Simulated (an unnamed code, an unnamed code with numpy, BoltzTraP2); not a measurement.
# KSrH3 (invented, perovskite type): deformation potentials from strained cells

Aim: how do the band edges of KSrH3 (invented, perovskite type) move and split under small strains? The cell was relaxed beforehand at this level; its volume lies 20.4 % under that of the starting entry.

Calculated with the unnamed code; DFT PBE, scalar-relativistic, plane waves, PAW.

This is a report of a sequence of runs, with most program output left out.

### 1. The starting structure

The structure is cubic, space group Pm-3m (No. 221). The conventional cell has a = 4.784 Å, b = 4.784 Å, c = 4.784 Å, α = 90.00°, β = 90.00°, γ = 90.00°. K has 12 H at 3.38 Å nearest. Sr has 6 H at 2.39 Å nearest. Nearest to H lie 2 Sr at 2.39 Å. Farther neighbours are not listed.

### 2. Tighter thresholds

The runs that follow take small differences, which need a base closer to rest than an ordinary relaxation gives.

The input, input.yaml:

```yaml
crystal:
  lattice:
    - [4.7842393577, 0.0, 0.0]
    - [0.0, 4.7842393577, 0.0]
    - [0.0, 0.0, 4.7842393577]
  atoms:
    - { symbol: K, position: [0.0, 0.0, 0.0] }
    - { symbol: Sr, position: [0.5, 0.5, 0.5] }
    - { symbol: H, position: [0.5, 0.5, 0.0] }
    - { symbol: H, position: [0.5, 0.0, 0.5] }
    - { symbol: H, position: [0.0, 0.5, 0.5] }
kpoints:
  mp_grid: { grid: [6, 6, 6] }
hamiltonian:
  xc: pbe
scf:
  occupations: { method: fixed }
output:
  forces: true
  stress: true
  eigenvalues: true
  write_density: true
  write_potential: true
  elf: true
  volumetric_format: npy
relax:
  adjacent_minimum: "off"
  f_tol: 0.001
  max_steps: 60
  cell: { stress_tol: 0.01 }
```

Launch:

```console
$ dft run input.yaml --threads 4 --pin off --max-ram 9216MiB --backend cpu --events-out ev --progress --plain --runs-dir out
```

Run time: 0.93 s. Hardware: 4 threads of AMD EPYC 9R45, shared host; peak memory 0.41 GiB; 3 s of CPU time.

Little changed from the start: no atom moved by 0.005 Å and no cell edge by 0.1 %.

This step gave:

```yaml
free_energy: -5131.1655 eV
pressure: -0.007447 GPa
energy_per_atom: -1026.2331 eV
volume_per_atom: 21.87 Å³
vbm_k: -0.5, -0.5, -0.5
cbm_k: 0, -0.5, -0.5
gap_on_the_ground_state_mesh: 2.733 eV
direct_gap_on_the_ground_state_mesh: 2.806 eV
```

### 3. Curvature at the band edges

The curvature is taken from levels at small steps around each extremum, in 13 directions and at two step lengths.

The input, input.yaml:

```yaml
crystal:
  lattice:
    - [4.7818257625, 0.0, 0.0]
    - [0.0, 4.7818257625, 0.0]
    - [0.0, 0.0, 4.7818257625]
  atoms:
    - { symbol: K, position: [0.0, 0.0, 0.0] }
    - { symbol: Sr, position: [0.5, 0.5, 0.5] }
    - { symbol: H, position: [0.5, 0.5, 0.0] }
    - { symbol: H, position: [0.5, 0.0, 0.5] }
    - { symbol: H, position: [0.0, 0.5, 0.5] }
kpoints:
  mp_grid: { grid: [6, 6, 6] }
hamiltonian:
  xc: pbe
scf:
  occupations: { method: gaussian, width: 0.01 }
  n_extra_bands: 11
output:
  eigenvalues: true
  eigenstates:
    kpoints:
      - [0.0, -0.5, -0.5]
      - [0.00608841, -0.5, -0.5]
      - [0.0, -0.49391159, -0.5]
      - [0.0, -0.5, -0.49391159]
      - [0.004305156, -0.495694844, -0.5]
      - [0.004305156, -0.504305156, -0.5]
      - [0.004305156, -0.5, -0.495694844]
      - [0.004305156, -0.5, -0.504305156]
      [... 98 more points cut here ...]
checkpoint:
  read: start.run
  write: ck
  compress: false
  write_wavefunctions: false
  write_every: 100000
```

The job ended after 0.99 s (4 threads; peak memory 0.43 GiB).

Numbers from this step:

```
free energy                     : -5131.1656 eV
gap                             : 2.733 eV
least direct gap at the extrema : 2.806 eV
```

Principal masses from central differences at 0.008 and 0.03 1/Å; none where several bands meet, where no mass tensor could be fitted or where the gap at the point is too small for a parabola. Band extrema:

```
      band  point    k1    k2    k3  valleys in the zone  degeneracy  E - E_VBM (eV)  direct gap there (eV)  m1 (m_e)  m2 (m_e)  m3 (m_e)  DOS mass of one valley (m_e)  conductivity mass (m_e)  non-parabolicity (1/eV)
conduction      M     0  -0.5  -0.5                    3           1           2.733                  2.806     0.448     0.448     0.938                         0.573                    0.543                        -
   valence      R  -0.5  -0.5  -0.5                    1           3               0                  3.672         -         -         -                             -                        -                        -
```

The refined gap is 2.733 eV, within a few meV of the value on the ground-state mesh. The valence top is threefold here, which spin–orbit coupling would split.

### 4. Strained cell: uniform, +0.5 %

Uniform scaling of the cell gives the volume potentials and the stiffness against it.

The cell differs from the one that the last finished run ended in (a 4.782 → 4.806 Å, b 4.782 → 4.806 Å, c 4.782 → 4.806 Å).

The input, input.yaml:

```yaml
crystal:
  lattice:
    - [4.8057348913, 0.0, 0.0]
    - [0.0, 4.8057348913, 0.0]
    - [0.0, 0.0, 4.8057348913]
  atoms:
    - { symbol: K, position: [0.0, 0.0, 0.0] }
    - { symbol: Sr, position: [0.5, 0.5, 0.5] }
    - { symbol: H, position: [0.5, 0.5, 0.0] }
    - { symbol: H, position: [0.5, 0.0, 0.5] }
    - { symbol: H, position: [0.0, 0.5, 0.5] }
kpoints:
  mp_grid: { grid: [4, 4, 4] }
hamiltonian:
  xc: pbe
scf:
  occupations: { method: gaussian, width: 0.01 }
  n_extra_bands: 9
output:
  forces: true
  stress: true
  eigenvalues: true
  eigenstates:
    kpoints: [[0.0, 0.5, 0.5], [0.5, 0.0, 0.5], [0.5, 0.5, 0.0], [0.5, 0.5, 0.5]]
  write_potential: true
  volumetric_format: npy
```

The job ended after 0.38 s (4 threads; peak memory 0.39 GiB; 1.1 s of CPU time).

A gap read on the k-mesh alone can miss the band edges.

From the run's Fermi level; bands 1 to 11 are filled. Levels at the listed points:

```
 k1   k2   k3  band 9 (eV)  band 10 (eV)  band 11 (eV)  band 12 (eV)  band 13 (eV)  band 14 (eV)
  0  0.5  0.5       -2.489        -1.448        -1.448         1.372         3.706         3.706
0.5    0  0.5       -2.489        -1.448        -1.448         1.372         3.706         3.706
0.5  0.5    0       -2.489        -1.448        -1.448         1.372         3.706         3.706
0.5  0.5  0.5       -1.372        -1.372        -1.372         2.302         2.302         2.302
```

The pressure is -0.30 GPa.

### 5. Strained cell: uniform, -0.5 %

The opposite sign, so that central differences cancel the even orders.

The cell differs from the one that the last finished run ended in (a 4.806 → 4.758 Å, b 4.806 → 4.758 Å, c 4.806 → 4.758 Å).

input.yaml, as its differences from that of step 4:

```diff
@@ -2,5 +2,5 @@
   lattice:
-    - [4.8057348913, 0.0, 0.0]
-    - [0.0, 4.8057348913, 0.0]
-    - [0.0, 0.0, 4.8057348913]
+    - [4.7579166337, 0.0, 0.0]
+    - [0.0, 4.7579166337, 0.0]
+    - [0.0, 0.0, 4.7579166337]
   atoms:
```

Run time: 0.35 s. Hardware: 4 threads; peak memory 0.38 GiB.

From the run's Fermi level; bands 1 to 11 are filled. Levels at the listed points:

```csv
k1,k2,k3,band 9 (eV),band 10 (eV),band 11 (eV),band 12 (eV),band 13 (eV),band 14 (eV)
0,0.5,0.5,-2.532,-1.431,-1.431,1.36,3.723,3.723
0.5,0,0.5,-2.532,-1.431,-1.431,1.36,3.723,3.723
0.5,0.5,0,-2.532,-1.431,-1.431,1.36,3.723,3.723
0.5,0.5,0.5,-1.36,-1.36,-1.36,2.31,2.31,2.31
```

The pressure is 0.31 GPa.

The run ends at a pressure of 0.31 GPa.

### 6. Strained cell: along z, +0.5 %

A stretch along z lowers the symmetry: it can split degenerate edges and shift valleys on the z axis against those on x and y.

The cell differs from the one that the last finished run ended in (a 4.758 → 4.782 Å, b 4.758 → 4.782 Å, c 4.758 → 4.806 Å).

input.yaml, as its differences from that of step 5:

```diff
@@ -2,5 +2,5 @@
   lattice:
-    - [4.7579166337, 0.0, 0.0]
-    - [0.0, 4.7579166337, 0.0]
-    - [0.0, 0.0, 4.7579166337]
+    - [4.7818257625, 0.0, 0.0]
+    - [0.0, 4.7818257625, 0.0]
+    - [0.0, 0.0, 4.8057348913]
   atoms:
```

The job ended after 0.44 s (4 threads; peak memory 0.4 GiB).

From the run's Fermi level; bands 1 to 11 are filled. Levels at the listed points:

```
 k1   k2   k3  band 9 (eV)  band 10 (eV)  band 11 (eV)  band 12 (eV)  band 13 (eV)  band 14 (eV)
  0  0.5  0.5        -2.51        -1.453        -1.442         1.365          3.72         3.722
0.5    0  0.5        -2.51        -1.453        -1.442         1.365          3.72         3.722
0.5  0.5    0       -2.495        -1.437        -1.437         1.371          3.69          3.69
0.5  0.5  0.5       -1.379        -1.365        -1.365         2.297         2.306         2.306
```

At this level the gap is 2.73 eV on the k-mesh of the self-consistent run, which can miss the band edges.

### 7. Strained cell: along z, -0.5 %

The same strain reversed: the difference of the two runs gives the linear term.

The cell differs from the one that the last finished run ended in (c 4.806 → 4.758 Å).

input.yaml, as its differences from that of step 6:

```diff
@@ -4,3 +4,3 @@
     - [0.0, 4.7818257625, 0.0]
-    - [0.0, 0.0, 4.8057348913]
+    - [0.0, 0.0, 4.7579166337]
   atoms:
```

Elapsed: 0.41 s, on 4 threads; peak memory 0.4 GiB.

From the run's Fermi level; bands 1 to 11 are filled. Levels at the listed points:

| k1 | k2 | k3 | band 9 (eV) | band 10 (eV) | band 11 (eV) | band 12 (eV) | band 13 (eV) | band 14 (eV) |
| --- | --- | --- | --- | --- | --- | --- | --- | --- |
| 0 | 0.5 | 0.5 | -2.515 | -1.442 | -1.431 | 1.364 | 3.703 | 3.705 |
| 0.5 | 0 | 0.5 | -2.515 | -1.442 | -1.431 | 1.364 | 3.703 | 3.705 |
| 0.5 | 0.5 | 0 | -2.531 | -1.448 | -1.448 | 1.357 | 3.735 | 3.735 |
| 0.5 | 0.5 | 0.5 | -1.372 | -1.372 | -1.357 | 2.302 | 2.302 | 2.31 |

The run ends at a pressure of 0.10 GPa.

### 8. Strained cell: shear along [111], +0.5 %

A shear along [111] gives the trigonal potential and C44.

The cell differs from the one that the last finished run ended in (c 4.758 → 4.782 Å, α 90.0 → 89.4°, β 90.0 → 89.4°, γ 90.0 → 89.4°).

input.yaml, as its differences from that of step 7:

```diff
@@ -2,5 +2,5 @@
   lattice:
-    - [4.7818257625, 0.0, 0.0]
-    - [0.0, 4.7818257625, 0.0]
-    - [0.0, 0.0, 4.7579166337]
+    - [4.7818257625, 0.0239091288, 0.0239091288]
+    - [0.0239091288, 4.7818257625, 0.0239091288]
+    - [0.0239091288, 0.0239091288, 4.7818257625]
   atoms:
```

Wall time 0.36 s (4 threads); peak memory 0.39 GiB.

From the run's Fermi level; bands 1 to 11 are filled. Levels at the listed points:

```csv
k1,k2,k3,band 9 (eV),band 10 (eV),band 11 (eV),band 12 (eV),band 13 (eV),band 14 (eV)
0,0.5,0.5,-2.519,-1.468,-1.43,1.357,3.703,3.705
0.5,0,0.5,-2.519,-1.468,-1.43,1.357,3.703,3.705
0.5,0.5,0,-2.519,-1.468,-1.43,1.357,3.703,3.705
0.5,0.5,0.5,-1.412,-1.357,-1.357,2.262,2.314,2.314
```

The run ends at a pressure of 0.00 GPa.

### 9. Strained cell: shear along [111], -0.5 %

The cell differs from the one that the last finished run ended in (α 89.4 → 90.6°, β 89.4 → 90.6°, γ 89.4 → 90.6°).

input.yaml, as its differences from that of step 8:

```diff
@@ -2,5 +2,5 @@
   lattice:
-    - [4.7818257625, 0.0239091288, 0.0239091288]
-    - [0.0239091288, 4.7818257625, 0.0239091288]
-    - [0.0239091288, 0.0239091288, 4.7818257625]
+    - [4.7818257625, -0.0239091288, -0.0239091288]
+    - [-0.0239091288, 4.7818257625, -0.0239091288]
+    - [-0.0239091288, -0.0239091288, 4.7818257625]
   atoms:
```

Run time: 0.38 s. Hardware: 4 threads; peak memory 0.39 GiB.

From the run's Fermi level; bands 1 to 11 are filled. Levels at the listed points:

```csv
k1,k2,k3,band 9 (eV),band 10 (eV),band 11 (eV),band 12 (eV),band 13 (eV),band 14 (eV)
0,0.5,0.5,-2.529,-1.477,-1.439,1.348,3.693,3.696
0.5,0,0.5,-2.529,-1.477,-1.439,1.348,3.693,3.696
0.5,0.5,0,-2.529,-1.477,-1.439,1.348,3.693,3.696
0.5,0.5,0.5,-1.403,-1.403,-1.348,2.27,2.27,2.322
```

The run ends at a pressure of 0.00 GPa.

### 10. Deformation potentials

Levels of different cells share no zero. Differences between bands need none; single edges are taken against the potential at the nuclei and a deep semicore band.

This step: DFT PBE, scalar-relativistic, plane waves, PAW (unnamed code with numpy post-processing).

Numbers from this step:

```yaml
bulk_modulus: 20.3 GPa
conduction_volume_potential: 3.466 eV, from the deepest semicore band
valence_volume_potential: 2.684 eV, from the deepest semicore band
c11: 45.7 GPa
c12: 7.6 GPa
c44: 10.4 GPa
effective_acoustic_potentials: 3.47 eV, electrons, as the scattering model takes them: the volume part, with a shear part where a uniaxial potential or b and d were obtained; below cubic symmetry the r.m.s. over the strain directions that were run, each counted once
volume_deformation_potential_of_the_gap: 0.782 eV, dE_gap/dlnV
pressure_coefficient_of_the_gap: -38.5 meV/GPa
```

Central differences at +-0.005; hydro per unit volume strain; trig: xy = yz = xz; mean over a degenerate set; potential at the nuclei: smooth potential under a Gaussian of 0.2 Å, mean over atoms; neither reference gives absolute potentials. Deformation, by row:

```csv
strain,band,point,kx (Å⁻¹),ky (Å⁻¹),kz (Å⁻¹),"dE/d(strain), from the electrostatic potential at the nuclei (eV)",the same from the deepest semicore band (eV),lowest branch less the mean (eV),highest branch less the mean (eV)
hydro,conduction,M,0,-0.657,-0.657,1.483,3.466,-,-
hydro,valence,R,-0.657,-0.657,-0.657,0.701,2.684,0,0
zz,conduction,M,0,-0.657,-0.657,1.071,3.056,-,-
zz,conduction,M,-0.657,-0.657,0,2.307,4.292,-,-
zz,valence,R,-0.657,-0.657,-0.657,0.701,2.686,-1.908,0.954
trig,conduction,M,0,-0.657,-0.657,0.003,0.007,-,-
trig,valence,R,-0.657,-0.657,-0.657,0,0.003,-7.3,3.65
```

One per cent more volume, by uniform scaling, moves the gap of 2.73 eV by +8 meV.

### 11. Results

```
bulk modulus                            : 20.3 GPa
conduction volume potential             : 3.466 eV, from the deepest semicore band
valence volume potential                : 2.684 eV, from the deepest semicore band
C11                                     : 45.7 GPa
C12                                     : 7.6 GPa
C44                                     : 10.4 GPa
effective acoustic potentials           : 3.47 eV, electrons, as the scattering model takes them: the volume part, with a shear part where a uniaxial potential or b and d were obtained; below cubic symmetry the r.m.s. over the strain directions that were run, each counted once
volume deformation potential of the gap : 0.782 eV, dE_gap/dlnV
pressure coefficient of the gap         : -38.5 meV/GPa
```

The gap changes by 0.78 eV per unit of uniform volume strain, and by -38 meV per GPa of hydrostatic pressure. Uniform shrinking of the cell narrows the gap. Differences between bands need no reference. Shifts of a single edge depend on the reference, and neither one used here is absolute. Spin–orbit coupling is left out, which can shift and split bands of the heavier elements. The structure was built on a prototype and is not known to exist; its stability against other structures was not tested. A zone-centre mode is imaginary: this structure is unstable and would distort.

[Launcher and loader lines and one remark on files are left out of these logs.]

[Logs are printed without paths, hosts, clocks, repeated set-up lines and the standing remarks that a program may print on its own settings, such as how far it seeks lower states.]

[Hosts, paths, dates, database ids (printed as entryN), source tags and the programs' standing remarks are cut or masked in the printed files.]
